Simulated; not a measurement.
Entries from a set of simulations; values are calculated unless marked as measured.

```cif
data_sntes
_symmetry_space_group_name_H-M 'P 1'
_symmetry_Int_Tables_number 1
_cell_length_a 3.7876
_cell_length_b 3.7876
_cell_length_c 30.0000
_cell_angle_alpha 90.000
_cell_angle_beta 90.000
_cell_angle_gamma 120.000
_cell_volume 372.73
loop_
_atom_site_label
_atom_site_type_symbol
_atom_site_fract_x
_atom_site_fract_y
_atom_site_fract_z
_atom_site_occupancy
Sn1 Sn 0.00000 0.00000 0.33760 1
S2 S 0.33333 0.66667 0.38451 1
Te3 Te 0.66667 0.33333 0.27455 1
_calc_subject 'SnTeS monolayer, Janus: the cell at rest'
_calc_method 'DFT LDA, scalar-relativistic, plane waves, PAW; PAW set soft_1'
_calc_program 'unnamed code'
_calc_settings_of_one_run 'cutoff 420 eV, 12×12×1 k-mesh, Methfessel-Paxton occupations, smearing width 0.2 eV, PAW set soft 1'
_calc_cost '4 runs, 34 s in all on 8 threads of Arm Neoverse V2, shared host (the runs of this entry)'
_calc_notes 'Values taken over the cell’s volume include its vacuum. The program’s warnings: xc potential rough in thin density. Spin-orbit coupling is left out, which can matter for the heavy elements here. The PAW files were made for PBE and serve the other functionals too. The starting cell was built on a prototype and not taken from a measurement.'
_calc_space_group_after_relaxation_within_0p01_a 'P3m1'
_calc_lattice_constant_a '3.788 Å'
_calc_lattice_constant_b '3.788 Å'
_calc_area_per_atom '4.14 Å²'
```

[Logs are printed without paths, hosts, clocks, repeated set-up lines and the standing remarks that a program may print on its own settings, such as how far it seeks lower states.]

[Hosts, paths, dates, database ids (printed as entryN), source tags and the programs' standing remarks are cut or masked in the printed files.]
